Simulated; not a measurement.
## KNaLi2S2 (built on the sites of a database entry of KLiS): phonon inputs changed

Aim: a phonon run on KNaLi2S2 (built on the sites of a database entry of KLiS) at the usual settings, then tests of other inputs against it.

Method: DFT PBEsol, scalar-relativistic, plane waves, PAW.

Most raw output is cut from this account.

The structure was built from a prototype and need not be the compound's stable phase.

## (1) Set-up

The structure is tetragonal, space group P4mm (No. 99). The conventional cell has a = 4.135 Å, b = 4.135 Å, c = 6.805 Å, α = 90.00°, β = 90.00°, γ = 90.00°. Nearest to Na lie 4 Li at 3.03 Å and 6 S at 3.04 to 3.55 Å. Nearest to K lie 6 S at 3.04 to 3.76 Å and 4 Li at 3.16 Å and 4 Na at 3.66 Å. Li has 4 S at 2.46 to 2.48 Å nearest. Nearest to S lie 4 Li at 2.46 Å and 4 K at 3.11 Å and 2 Na at 3.26 to 3.55 Å. Nearest to S lie 4 Li at 2.48 Å and 2 K at 3.04 to 3.76 Å and 4 Na at 3.04 Å. Farther neighbours and most contacts between anions are not listed.

As a file:

```cif
data_structure
_symmetry_space_group_name_H-M 'P 1'
_symmetry_Int_Tables_number 1
_cell_length_a 4.1352
_cell_length_b 4.1352
_cell_length_c 6.8049
_cell_angle_alpha 90.000
_cell_angle_beta 90.000
_cell_angle_gamma 90.000
_cell_volume 116.36
loop_
_atom_site_label
_atom_site_type_symbol
_atom_site_fract_x
_atom_site_fract_y
_atom_site_fract_z
_atom_site_occupancy
Na1 Na 0.50000 0.00000 0.67080 1
K2 K 0.00000 0.50000 0.34814 1
Li3 Li 0.50000 0.50000 0.99681 1
Li4 Li 0.00000 0.00000 0.99681 1
S5 S 0.50000 0.00000 0.19186 1
S6 S 0.00000 0.50000 0.79558 1
```

## (2) Linear response at the zone centre

The cell comes from relaxations at this level that are not shown. The zone centre comes first: it holds the modes that light can see, as far as symmetry allows. The response to a homogeneous field gives the Born charges and the dielectric tensor.

File input.yaml:

```yaml
crystal:
  lattice:
    - [4.1352312813, 0.0, 0.0]
    - [0.0, 4.1352312813, 0.0]
    - [0.0, 0.0, 6.8048681843]
  atoms:
    - { symbol: Na, position: [0.5, 0.0, 0.6707989672] }
    - { symbol: K, position: [0.0, 0.5, 0.348135152] }
    - { symbol: Li, position: [0.5, 0.5, -0.0031851452] }
    - { symbol: Li, position: [0.0, 0.0, -0.0031851452] }
    - { symbol: S, position: [0.5, 0.0, 0.1918550951] }
    - { symbol: S, position: [0.0, 0.5, 0.7955810763] }
kpoints:
  mp_grid: { grid: [6, 6, 4] }
hamiltonian:
  xc: pbesol
scf:
  occupations: { method: fixed }
output:
  eigenvalues: true
phonons:
  method: dfpt
  dielectric: true
  rigid_motions: translations
```

Launch:

```console
$ dft run input.yaml --threads 8 --pin off --max-ram 14336MiB --backend cpu --events-out ev --progress --plain --runs-dir out
```

It took 30 s on 8 threads of Intel Xeon Platinum 8488C (Sapphire Rapids), shared host; peak memory 1.3 GiB; 3.3 min of CPU time.

This step gave:

| Quantity | Value |
| --- | --- |
| gap on the k-mesh | 2.725 eV |
| volume per atom | 19.39 Å³ |
| sum-rule residual before enforcement | 1.86e-4 eV/Å² |
| miss of the charge sum rule | 0.01096 e |
| estimated error of the dielectric tensor | 0.01432 |
| estimated error of the Born charges | 0.02058 e |
| point group | 4mm |
| highest optical mode at the zone centre (no LO-TO term) | 424.4 cm⁻¹ |
| lowest optical zone-centre mode | 102.8 cm⁻¹ |
| mean high-frequency dielectric constant | 3.900 |
| largest Born charge (third of the trace) | -2.012 e |
| mean static dielectric constant | 10.64 |
| top of the zone-centre spectrum with the field | 449.5 cm⁻¹ |

Without the LO-TO term. Patterns of degenerate modes are one choice out of their space. The modes at Γ (shares of kinetic energy by element, %):

| mode | frequency (cm⁻¹) | symmetry | Na % | K % | Li % | S % |
| --- | --- | --- | --- | --- | --- | --- |
| 1 | 0.0 | acoustic | 16 | 28 | 10 | 46 |
| 2 | 0.0 | acoustic | 16 | 28 | 10 | 46 |
| 3 | 0.0 | acoustic | 16 | 28 | 10 | 46 |
| 4 | 102.8 | A1 | 73 | 1 | 0 | 26 |
| 5 | 117.0 | E | 81 | 12 | 1 | 6 |
| 6 | 117.0 | E | 81 | 12 | 1 | 6 |
| 7 | 131.8 | E | 2 | 43 | 4 | 51 |
| 8 | 131.8 | E | 2 | 43 | 4 | 51 |
| 9 | 178.2 | A1 | 4 | 70 | 1 | 25 |
| 10 | 196.6 | E | 0 | 17 | 5 | 78 |
| 11 | 196.6 | E | 0 | 17 | 5 | 78 |
| 12 | 224.6 | A1 | 5 | 0 | 0 | 94 |
| 13 | 322.0 | E | 0 | 0 | 84 | 16 |
| 14 | 322.0 | E | 0 | 0 | 84 | 16 |
| 15 | 328.6 | B1 | 0 | 0 | 100 | 0 |
| 16 | 387.6 | E | 0 | 0 | 96 | 3 |
| 17 | 387.6 | E | 0 | 0 | 96 | 3 |
| 18 | 424.4 | A1 | 2 | 1 | 89 | 8 |

Displacements in mode 4 (102.8 cm⁻¹), the largest set to 1:
```
Na1  0.00  0.00  1.00
K2   0.00  0.00 -0.08
Li3  0.00  0.00 -0.05
Li4  0.00  0.00 -0.05
S5   0.00  0.00 -0.50
S6   0.00  0.00 -0.10
```

Displacements in mode 18 (424.4 cm⁻¹), the largest set to 1:
```
Na1  0.00  0.00 -0.11
K2   0.00  0.00 -0.06
Li3  0.00  0.00  1.00
Li4  0.00  0.00  1.00
S5   0.00  0.00 -0.16
S6   0.00  0.00 -0.12
```

Before it was imposed, the acoustic sum rule was missed by 1.9e-4 eV/Å² and the charge sum rule by 0.011 e. Small misses are needed for a sound result but don't prove that mesh and cutoff are converged. The lowest optical mode is real, 103 cm⁻¹.

The log warns of the k mesh: “the force constants stand on the 6×6×4 k-mesh, whose period is 13.22 times the interband length at k = (0.0000, 0.0000, 0.0000), direct gap 2.734 eV, under 14: take them and everything formed from them as unconverged”.

## (3) Phonons on a q mesh

The mesh has a single point along some directions, so zone-edge points there are not solved. Linear response on a 2×2×1 q mesh gives force constants as far as a supercell of that size would, and the tensors from the zone-centre run are typed in so that the long-range dipole term is interpolated apart.

input.yaml, the sections that differ from step 2:

```yaml
phonons:
  method: dfpt
  qmesh: [2, 2, 1]
  temperatures: { t_max: 1000, t_step: 50 }
  qpath:
    path:
      - [[0.0, 0.0, 0.0], [0.0, 0.5, 0.0], [0.5, 0.5, 0.0], [0.0, 0.0, 0.0], [0.0, 0.0, 0.5], [0.0, 0.5, 0.5], [0.5, 0.5, 0.5], [0.0, 0.0, 0.5]]
      - [[0.0, 0.5, 0.0], [0.0, 0.5, 0.5]]
      - [[0.5, 0.5, 0.0], [0.5, 0.5, 0.5]]
    npoints: 10
  non_analytic_term:
    high_frequency_dielectric_tensor: [[3.9144, 0.0, 0.0], [0.0, 3.9144, 0.0], [0.0, 0.0, 3.8698]]
    born_effective_charges:
      - { species: Na, tensor: [[1.1603, 0.0, 0.0], [0.0, 1.1603, 0.0], [0.0, 0.0, 1.2956]] }
      - { species: K, tensor: [[1.0117, 0.0, 0.0], [0.0, 1.0117, 0.0], [0.0, 0.0, 1.115]] }
      - { species: Li, tensor: [[0.9907, 0.0, 0.0], [0.0, 0.9068, 0.0], [0.0, 0.0, 0.6521]] }
      - { species: Li, tensor: [[0.9068, 0.0, 0.0], [0.0, 0.9907, 0.0], [0.0, 0.0, 0.6521]] }
      - { species: S, tensor: [[-1.9773, 0.0, 0.0], [0.0, -1.9773, 0.0], [0.0, 0.0, -1.8624]] }
      - { species: S, tensor: [[-2.0922, 0.0, 0.0], [0.0, -2.0922, 0.0], [0.0, 0.0, -1.8525]] }
    source: "zone-centre run at this cell"
# crystal, kpoints, hamiltonian, scf, output: as in step 2
```

Wall time 43 s (8 threads); peak memory 0.91 GiB; 5 min of CPU time.

Numbers from this step:

* sum-rule residual before enforcement: 3.82e-5 eV/Å²
* lowest mode on the q mesh (acoustic modes at Γ apart): 65.94 cm⁻¹
* highest frequency at a solved wavevector (no LO-TO term at Γ): 447.7 cm⁻¹

Frequencies (cm⁻¹) solved at each irreducible wavevector; negative means imaginary. Frequencies by wavevector, by row:

| q in reciprocal lattice units | star | mode 1 | mode 2 | mode 3 | mode 4 | mode 16 | mode 17 | mode 18 |
| --- | --- | --- | --- | --- | --- | --- | --- | --- |
| 0 0 0 | 1 | 0 | 0 | 0 | 102.8 | 387.6 | 387.6 | 424.4 |
| 0 -0.5 0 | 2 | 65.9 | 101.8 | 118.9 | 119.5 | 369.9 | 389.2 | 395.3 |
| -0.5 -0.5 0 | 1 | 86 | 96.3 | 96.3 | 131.3 | 341 | 430.4 | 447.7 |

Symmetry leaves 3 wavevectors to solve. The lowest mode among them, the acoustic zeros apart, lies at q = (0, -0.5, 0) and is real, 65.9 cm⁻¹.

## (4) Test: SCF threshold 1e-05 eV

The change under test: SCF threshold 1e-05 eV. Left out, the threshold of a response run is 1e-10 eV or tighter, since second derivatives need a tighter ground state than energies do; the typed value is looser. Against the base run the input also has its own field response in place of the typed tensors and a cap on SCF iterations.

input.yaml, the sections that differ from step 3:

```yaml
scf:
  occupations: { method: fixed }
  max_iter: 90
  convergence: { dr2_threshold: 1.0e-05 }
phonons:
  method: dfpt
  dielectric: true
  rigid_motions: translations
  qmesh: [2, 2, 1]
  temperatures: { t_max: 1000, t_step: 50 }
  qpath:
    path:
      - [[0.0, 0.0, 0.0], [0.0, 0.5, 0.0], [0.5, 0.5, 0.0], [0.0, 0.0, 0.0], [0.0, 0.0, 0.5], [0.0, 0.5, 0.5], [0.5, 0.5, 0.5], [0.0, 0.0, 0.5]]
      - [[0.0, 0.5, 0.0], [0.0, 0.5, 0.5]]
      - [[0.5, 0.5, 0.0], [0.5, 0.5, 0.5]]
    npoints: 10
# crystal, kpoints, hamiltonian, output: as in step 3
```

The job ended after 70 s (8 threads; peak memory 1.3 GiB; 7.7 min of CPU time).

This step gave:

```yaml
sum_rule_residual_before_enforcement: 0.007973 eV/Å²
miss_of_the_charge_sum_rule: 0.01124 e
estimated_error_of_the_born_charges: 0.03039 e
lowest_mode_on_the_q_mesh_acoustic_modes_at_gamma_apart: 65.93 cm⁻¹
```

Frequencies (cm⁻¹) solved at each irreducible wavevector; negative means imaginary. Frequencies by wavevector, by row:

```csv
q in reciprocal lattice units,star,mode 1,mode 2,mode 3,mode 4,mode 16,mode 17,mode 18
0 0 0,1,0,0,0,102.8,387.6,387.6,424.4
0 -0.5 0,2,65.9,101.8,118.9,119.5,369.9,389.2,395.3
-0.5 -0.5 0,1,86,96.3,96.3,131.3,341,430.4,447.7
```

Without the LO-TO term. Patterns of degenerate modes are one choice out of their space. The modes at Γ (shares of kinetic energy by element, %):

(Unchanged from step 2.)

With SCF threshold 1e-05 eV the modes on the same q mesh, paired by rank, move by less than 0.1 cm⁻¹.

The log warns of the k mesh: “the force constants stand on the 6×6×4 k-mesh, whose period is 13.22 times the interband length at k = (0.0000, 0.0000, 0.0000), direct gap 2.734 eV, under 14: take them and everything formed from them as unconverged”.

## (5) Test: symmetry off

The change under test: symmetry off. The result should not change, only the cost. Against the base run the input also has no typed dielectric and Born tensors and no q mesh.

File input.yaml:

```yaml
crystal:
  lattice:
    - [4.1352312813, 0.0, 0.0]
    - [0.0, 4.1352312813, 0.0]
    - [0.0, 0.0, 6.8048681843]
  atoms:
    - { symbol: Na, position: [0.5, 0.0, 0.6707989672] }
    - { symbol: K, position: [0.0, 0.5, 0.348135152] }
    - { symbol: Li, position: [0.5, 0.5, -0.0031851452] }
    - { symbol: Li, position: [0.0, 0.0, -0.0031851452] }
    - { symbol: S, position: [0.5, 0.0, 0.1918550951] }
    - { symbol: S, position: [0.0, 0.5, 0.7955810763] }
  symmetry: { detect: false }
kpoints:
  mp_grid: { grid: [6, 6, 4] }
hamiltonian:
  xc: pbesol
scf:
  occupations: { method: fixed }
output:
  eigenvalues: true
phonons:
  method: dfpt
```

Elapsed: 36 s, on 8 threads; peak memory 1.1 GiB.

Numbers from this step:

```yaml
sum_rule_residual_before_enforcement: 1.88e-4 eV/Å²
```

Without the LO-TO term. Patterns of degenerate modes are one choice out of their space. Modes at Γ, with each element's share of the kinetic energy:

(Unchanged from step 2.)

With symmetry off the modes at Γ move by less than 0.1 cm⁻¹.

## (6) Results

| Quantity | Value |
| --- | --- |
| highest optical mode at the zone centre (no LO-TO term), base | 424 cm⁻¹ |
| lowest optical zone-centre mode, base | 103 cm⁻¹ |
| highest optical mode at the zone centre (no LO-TO term), SCF threshold 1e-05 eV | 424 cm⁻¹ |
| lowest optical zone-centre mode, SCF threshold 1e-05 eV | 103 cm⁻¹ |
| highest optical mode at the zone centre (no LO-TO term), symmetry off | 424 cm⁻¹ |
| lowest optical zone-centre mode, symmetry off | 103 cm⁻¹ |

What this shows: With SCF threshold 1e-05 eV the modes on the same q mesh, paired by rank, move by less than 0.1 cm⁻¹. With symmetry off the modes at Γ move by less than 0.1 cm⁻¹. With the field response the log warns that the k mesh is coarse for the force constants too, so the frequencies may not be converged. The q mesh is too sparse to interpolate, so only the solved wavevectors are given. The program warns that the interpolation holds no quadrupole term, so branches close to Γ can be off in this crystal. The starting cell was built on a prototype and not taken from a measurement, so the phase need not exist. These are harmonic frequencies at zero temperature: anharmonic shifts, linewidths and thermal expansion are left out.

[Logs are printed without paths, hosts, clocks, repeated set-up lines and the standing remarks that a program may print on its own settings, such as how far it seeks lower states.]

[Hosts, paths, dates, database ids (printed as entryN), source tags and the programs' standing remarks are cut or masked in the printed files.]
